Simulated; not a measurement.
## Simulated STM of Rh(100)-p(2x2)-Gd, top site

The cell holds 17 atoms: 16 Rh and 1 Gd. Cell: a = 5.374 Å, b = 5.374 Å, c = 26.147 Å, α = 90.0°, β = 90.0°, γ = 90.0°. Vacuum lies along c.

| Item | Value |
| --- | --- |
| method | plane-wave DFT, PBE, built-in PAW; Tersoff-Hamann images (and 3 further levels or steps) |
| program | unnamed code |
| settings of one run | cutoff 420 eV, 12×12×1 k-mesh, Fermi-Dirac occupations, smearing width 0.05 eV, collinear spin, surface Rh(100)-p(2x2)-Gd, top site, biases (-0.05, -0.4, -1.2, 0.05, 0.4, 1.2) V, heights (2.5, 4) Å, PAW set soft 2, starting moments on Gd, summing to 7 μB |
| cost | 6 runs, 2.7 h in all on 4 threads of Arm Neoverse V1, shared host (the runs of this entry) |
| notes | The run is spin-polarised, with a total moment of 6.85 μB a cell (absolute 7.47). The program’s warnings: moment headroom below auto and xc potential rough in thin density. Windows of 0.1 eV or less hold few states of the mesh, so their images are sensitive to sampling. The in-plane cell was held at the value typed in, not relaxed. Spin-orbit coupling is left out, which matters for the bands of elements this heavy. |
| work function | 2.43 eV |
| filled states, sample bias -0.05 V, setpoint the mean density at 4 Å | corrugation 0.67 Å, highest over Gd |
| filled states, sample bias -0.4 V, setpoint the mean density at 4 Å | corrugation 0.88 Å, highest over Gd |
| filled states, sample bias -1.2 V, setpoint the mean density at 4 Å | corrugation 0.90 Å, highest over Gd |
| empty states, sample bias +0.05 V, setpoint the mean density at 4 Å | corrugation 0.98 Å, highest over Gd |
| empty states, sample bias +0.4 V, setpoint the mean density at 4 Å | corrugation 0.87 Å, highest over Gd |
| empty states, sample bias +1.2 V, setpoint the mean density at 4 Å | corrugation 0.85 Å, highest over Gd |

The bright spots lie over Gd in the filled states and over Gd in the empty states, with corrugations from 0.67 to 0.98 Å. Between 3 and 5 Å the density falls as exp(−2κz) with κ from 0.60 to 0.84 Å⁻¹, so the current drops by a factor of 3.3 to 5.3 per ångström.

[Hosts, paths, dates, database ids (printed as entryN), source tags and the programs' standing remarks are cut or masked in the printed files.]
